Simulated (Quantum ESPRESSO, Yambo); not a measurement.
# Quasiparticle gap of WSeS (2H monolayer (Janus)) in Yambo, part 2 of 3

How does a plane-wave GW calculation on WSeS (2H monolayer (Janus)) run from the first input to the gap?

Quantum ESPRESSO 7.5 and Yambo 5.3.0; PBE and many-body steps on it, plane waves. Known limits of the many-body steps: not at the basis limit.

So far. Step 2 (Ground state): The gap is direct, at (0.333, 0.333, 0.000). Step 3 (Bands along the symmetry lines): The gap is 1.429 eV, as in the run before at this level.

### Step 4. Empty states on the mesh, 6×6×1 mesh, 202 bands

Level of this step: DFT, PBE with spin-orbit coupling, plane waves, norm-conserving pseudopotentials (Quantum ESPRESSO).

The sums over transitions need many empty states on a uniform mesh; this step solves for them.

File pw.in:

```
&control
  calculation = 'nscf'
  prefix = 'x'
  outdir = 'o'
  pseudo_dir = 'pseudo'
/
&system
  ibrav = 0
  nat = 3
  ntyp = 3
  ecutwfc = 104.0
  nbnd = 202
  force_symmorphic = .true.
  noncolin = .true.
  lspinorb = .true.
/
&electrons
  conv_thr = 1e-9
  electron_maxstep = 80
  diago_full_acc = .true.
  diago_thr_init = 5e-6
/
ATOMIC_SPECIES
  W 183.84 W.upf
  S 32.06 S.upf
  Se 78.971 Se.upf
CELL_PARAMETERS angstrom
  3.2527335269 -0.0000000002 0.0000000000
  -1.6263667633 2.8169498662 0.0000000000
  0.0000000000 0.0000000000 16.0000000000
ATOMIC_POSITIONS crystal
  W 0.3333333333 0.6666666667 0.5036869203
  S 0.6666666667 0.3333333333 0.5997416286
  Se 0.6666666667 0.3333333333 0.3965714510
K_POINTS automatic
  6 6 1 0 0 0
```

Run with:

```bash
OMP_NUM_THREADS=1 mpirun -n 4 pw.x -nk 4 -in pw.in > pw.out
```

The program printed:

```text
[banner, memory and clock lines left out]
Program PWSCF v.7.5 starts

     Atomic positions and unit cell read from directory:
     o/x.save/

     Message from routine setup:
     using ibrav=0 with symmetry is DISCOURAGED, use correct ibrav instead

     G-vector sticks info

     bravais-lattice index     =            0
     lattice parameter (alat)  =       6.1468  a.u.
     unit-cell volume          =     989.3369 (a.u.)^3
     number of atoms/cell      =            3
     number of atomic types    =            3
     number of electrons       =        44.00
     number of Kohn-Sham states=          202
     kinetic-energy cutoff     =     104.0000  Ry
     charge density cutoff     =     416.0000  Ry
     Exchange-correlation= PBE
                           (   1   4   3   4   0   0   0)
     Non magnetic calculation with spin-orbit

     celldm(1)=   6.146776  celldm(2)=   0.000000  celldm(3)=   0.000000
     celldm(4)=   0.000000  celldm(5)=   0.000000  celldm(6)=   0.000000

     crystal axes: (cart. coord. in units of alat)
               a(1) = (   1.000000  -0.000000   0.000000 )
               a(2) = (  -0.500000   0.866025   0.000000 )
               a(3) = (   0.000000   0.000000   4.918940 )

     reciprocal axes: (cart. coord. in units 2 pi/alat)
               b(1) = (  1.000000  0.577350 -0.000000 )
               b(2) = (  0.000000  1.154701 -0.000000 )
               b(3) = ( -0.000000 -0.000000  0.203296 )
     Pseudo is Norm-conserving + core correction, Zval = 14.0
     Generated using ONCVPSP code by D. R. Hamann
     Using radial grid of 1396 points, 14 beta functions with:
     Pseudo is Norm-conserving + core correction, Zval =  6.0
     Generated using ONCVPSP code by D. R. Hamann
     Using radial grid of 1146 points, 10 beta functions with:
     Pseudo is Norm-conserving + core correction, Zval = 24.0
     Generated using ONCVPSP code by D. R. Hamann
     Using radial grid of 1214 points, 10 beta functions with:
     W                14.00   183.84000     W ( 1.00)
     S                 6.00    32.06000     S ( 1.00)
     Se               24.00    78.97100     Se( 1.00)

      6 Sym. Ops. (no inversion) found

   Cartesian axes

     site n.     atom                  positions (alat units)
         1        W      tau(   1) = (  -0.0000000   0.5773503   2.4776056  )
         2        S      tau(   2) = (   0.5000000   0.2886751   2.9500929  )
         3        Se     tau(   3) = (   0.5000000   0.2886751   1.9507110  )

     number of k points=     7
                       cart. coord. in units 2pi/alat
        k(    1) = (   0.0000000   0.0000000   0.0000000), wk =   0.0277778
        k(    2) = (   0.0000000   0.1924501   0.0000000), wk =   0.1666667
        k(    3) = (   0.0000000   0.3849002   0.0000000), wk =   0.1666667
        k(    4) = (  -0.0000000  -0.5773503   0.0000000), wk =   0.0833333
        k(    5) = (   0.1666667   0.2886751   0.0000000), wk =   0.1666667
        k(    6) = (   0.1666667   0.4811252   0.0000000), wk =   0.3333333
        k(    7) = (   0.3333333   0.5773503   0.0000000), wk =   0.0555556

     Dense  grid:   141497 G-vectors     FFT dimensions: (  40,  40, 200)

     The potential is recalculated from file :
     o/x.save/charge-density

     Starting wfcs are   54 randomized atomic wfcs +  148 random wfcs

     Band Structure Calculation

     End of band structure calculation

          k = 0.0000 0.0000 0.0000 ( 17583 PWs)   bands (ev):

  -206.2446-206.2446-149.7235-149.7235-143.8667-143.8667-143.8379-143.8379
   -72.2893 -72.2893 -46.5271 -46.5271 -46.4924 -46.4924 -45.6415 -45.6415
   -45.6111 -45.6111 -45.5960 -45.5960 -43.6720 -43.6720 -33.9391 -33.9391
   -33.8140 -33.8140 -13.1926 -13.1926 -11.7124 -11.7124  -4.6505  -4.6505
[...]
[... 14 further rows ...]
[...]
37.0791  37.0811

          k = 0.0000 0.1925 0.0000 ( 17645 PWs)   bands (ev):

  -206.2446-206.2446-149.7235-149.7235-143.8667-143.8667-143.8379-143.8379
[...]
[... 14 further rows ...]
[...]
37.0228  37.0262

          k = 0.0000 0.3849 0.0000 ( 17727 PWs)   bands (ev):

  -206.2446-206.2446-149.7235-149.7235-143.8667-143.8667-143.8379-143.8379
[...]
13.6556  13.6910  14.7061  14.7165  15.0905  15.1149  15.2134  15.3033
     [... 14 further rows ...]
    37.4025  37.4276  37.8280  37.8300  38.1040  38.1372  38.4402  38.4710
    38.8351  38.8577

          k =-0.0000-0.5774 0.0000 ( 17688 PWs)   bands (ev):

     [... further k-points ...]

     highest occupied, lowest unoccupied level (ev):     1.7649    3.1936

     XML data file, pseudopotentials, collected wavefunctions
```

Run time: 3.7 min. Hardware: 4 MPI ranks of Arm Neoverse V1, shared host; peak memory 2.8 GiB.

This step gave:

```
gap                                                           : 1.429 eV
k of the valence top                                          : 0.3333, 0.3333, 0
k of the conduction bottom                                    : 0.3333, 0.3333, 0
least direct gap                                              : 1.429 eV
k points computed                                             : 7
lowest point of the top converged band, above the valence top : 35.26 eV
```

On this mesh the gap is 1.429 eV.

### Step 5. Conversion and set-up

This step: Yambo 5.3.0; conversion and set-up on PBE with spin-orbit coupling, plane waves, norm-conserving pseudopotentials.

The states are converted to the many-body program's format and the q mesh is built.

Run with:

```bash
(cd o/x.save; p2y > p2y.log; mv SAVE ../..); yambo > setup.log
```

The program printed:

```text
 Yambo, version 5.3.0

 [02] CORE Variables Setup
 =========================

  [02.01] Unit cells
  ==================

  Cell kind             :  HCP
  Atoms in the cell     :  W  S  Se
  number of W  atoms    :  1
  number of S  atoms    :  1
  number of Se atoms    :  1

  List of atomic masses
  Mass of W     :  183.8400
  Mass of S     :  32.06000
  Mass of Se    :  78.97100

  List of atomic coordinates    : [cc]
  W1       : -0.11837E-09   3.5488       15.229      order 1
  S1       :   3.07339   1.77442  18.13356  order 2
  Se1       :   3.07339   1.77442  11.99058  order 3

  Alat factors          :   6.14678   5.32326  30.23562 [a.u.]
  Direct lattice volume :  989.3369 [a.u.]
  Direct lattice vectors:  A[ 1 ]  A[ 2 ]  A[ 3 ]
   A[ 1 ]:   1.0000     -0.70999E-10   0.0000      [iru]
    6.1468     -0.37795E-09   0.0000      [cc]
   A[ 2 ]: -0.500000  1.000000  0.000000  [iru]
  -3.073388  5.323264  0.000000  [cc]
   A[ 3 ]:  0.000000  0.000000  1.000000  [iru]
    0.00000   0.00000  30.23562  [cc]

  Recip. lattice volume :  0.250724 [a.u.]
  Recip. lattice vectors:  B[ 1 ]  B[ 2 ]  B[ 3 ]
   B[ 1 ]:  1.000000  0.500000  0.000000  [iku]
   1.022192  0.590163 -0.000000  [cc]
   B[ 2 ]:  0.70999E-10   1.0000       0.0000      [iku]
   0.72574E-10   1.1803      -0.0000      [cc]
   B[ 3 ]:  0.000000  0.000000  1.000000  [iku]
  -0.000000 -0.000000  0.207807  [cc]

  [02.02] Symmetries
  ==================

  Inversion symmetry    : yes
  Spatial inversion     : no
  Inversion index       :   7
  K-space Time-reversal : yes
  Magnetic symmetries   : no
  Time-reversal derived K-space symmetries:   7  12
  Group table correct   : yes
  Symmetries units      :  [cc]

   [S  1]:   1.0000      0.50937E-26   0.0000     -0.10995E-15   1.0000       0.0000       0.0000       0.0000       1.0000
   [S  2]: -0.500000  0.866025  0.000000 -0.866025 -0.500000  0.000000  0.000000  0.000000  1.000000
   [S  3]: -0.500000 -0.866025  0.000000  0.866025 -0.500000  0.000000  0.000000  0.000000  1.000000
   [S  4]:  -1.0000      0.12297E-09   0.0000      0.10650E-09   1.0000       0.0000       0.0000       0.0000       1.0000
   [S  5]:  0.500000  0.866025  0.000000  0.866025 -0.500000  0.000000  0.000000  0.000000  1.000000
   [S  6]:  0.500000 -0.866025  0.000000 -0.866025 -0.500000  0.000000  0.000000  0.000000  1.000000
   [S* 7]:  -1.0000     -0.50937E-26  -0.0000      0.10995E-15  -1.0000      -0.0000      -0.0000      -0.0000      -1.0000
   [S* 8]:  0.500000 -0.866025 -0.000000  0.866025  0.500000 -0.000000 -0.000000 -0.000000 -1.000000
   [S* 9]:  0.500000  0.866025 -0.000000 -0.866025  0.500000 -0.000000 -0.000000 -0.000000 -1.000000
   [S*10]:   1.0000     -0.12297E-09  -0.0000     -0.10650E-09  -1.0000      -0.0000      -0.0000      -0.0000      -1.0000
   [S*11]: -0.500000 -0.866025 -0.000000 -0.866025  0.500000 -0.000000 -0.000000 -0.000000 -1.000000
[...]
K/Q-points units:
  rlu = crystal or reduced units; cc = cartesian coordinates; iku = interal k-units

  K [1]          [rlu]:  0.000000  0.000000  0.000000
         WF components:  17583
  K [2]          [rlu]: -0.73113E-26  0.16667       0.0000
         WF components:  17645
  K [3]          [rlu]:  0.16411E-26  0.33333       0.0000
         WF components:  17727
  K [4]          [rlu]:  0.72858E-26 -0.50000       0.0000
         WF components:  17688
  K [5]          [rlu]:  0.166667  0.166667  0.000000
         WF components:  17730
  K [6]          [rlu]:  0.166667  0.333333  0.000000
         WF components:  17757
  K [7]          [rlu]:  0.333333  0.333333  0.000000
         WF components:  17778

  [02.05] Energies & Occupations
  ==============================

  [X] === General ===
  [X] Electronic Temperature                        :  0.000000  0.000000 [eV K]
  [X] Bosonic    Temperature                        :  0.000000  0.000000 [eV K]
  [X] Finite Temperature mode                       : no
  [X] El. density                                   :  0.30013E+24 [cm-3]
  [X] Fermi Level                                   :  1.764909 [eV]

  [X] === Gaps and Widths ===
  [X] Conduction Band Min                           :  1.428678 [eV]
  [X] Valence Band Max                              :  0.000000 [eV]
  [X] Filled Bands                                  :   44
  [X] Empty Bands                                   :   45  202
  [X] Direct Gap                                    :  1.428678 [eV]
  [X] Direct Gap localized at k                     :   7
  [X] Indirect Gap                                  :  1.428678 [eV]
  [X] Indirect Gap between kpts                     :   7   7
  [X] Last valence band width                       :  1.262127 [eV]
  [X] 1st conduction band width                     :  1.145629 [eV]

  E @ K [1]:  [eV]
  -208.0095 -208.0095 -151.4884 -151.4884 -145.6316 -145.6316 -145.6028 -145.6028
[...]
occ @ K [1]
[...]
E @ K [2]:  [eV]
[...]
occ @ K [2]
[...]
E @ K [3]:  [eV]
[...]
occ @ K [3]
[...]
E @ K [4]:  [eV]
[...]
occ @ K [4]
[...]
E @ K [5]:  [eV]
[...]
occ @ K [5]
[...]
E @ K [6]:  [eV]
[...]
occ @ K [6]
[...]
E @ K [7]:  [eV]
[...]
occ @ K [7]
[...]
0.000000  0.000000  0.000000  0.000000  0.000000  0.000000  0.000000  0.000000
   0.000000  0.000000  0.000000  0.000000  0.000000  0.000000  0.000000  0.000000

 [03] Transferred momenta grid and indexing
 ==========================================

 IBZ Q-points                                      :   7
 BZ  Q-points                                      :   36

 K/Q-points units:
 rlu = crystal or reduced units; cc = cartesian coordinates; iku = interal k-units

 Q [1]          [rlu]:  0.000000  0.000000  0.000000
 Q [2]          [rlu]: -0.21160E-16  0.16667       0.0000
 Q [3]          [rlu]: -0.42320E-16  0.33333       0.0000
 Q [4]          [rlu]:  0.63480E-16 -0.50000       0.0000
 Q [5]          [rlu]:  0.166667  0.166667  0.000000
 Q [6]          [rlu]:  0.166667  0.333333  0.000000
 Q [7]          [rlu]:  0.333333  0.333333  0.000000

  [03.01] X indexes
  =================

   [03.01.01] Sigma indexes
   ========================

 [06] Game Over & Game summary
```

Hardware: 1 MPI rank.

(Continued in part 3 of 3.)

[Paths, hosts, dates, memory and timing lines, banners, echoed tables and standing remarks are left out of the program output.]

[Logs are printed without paths, hosts, clocks, repeated set-up lines and the standing remarks that a program may print on its own settings, such as how far it seeks lower states.]

[Runs of the session that timed out or met a known fault of the program may be left out.]

[Hosts, paths, dates, database ids (printed as entryN), source tags and the programs' standing remarks are cut or masked in the printed files.]
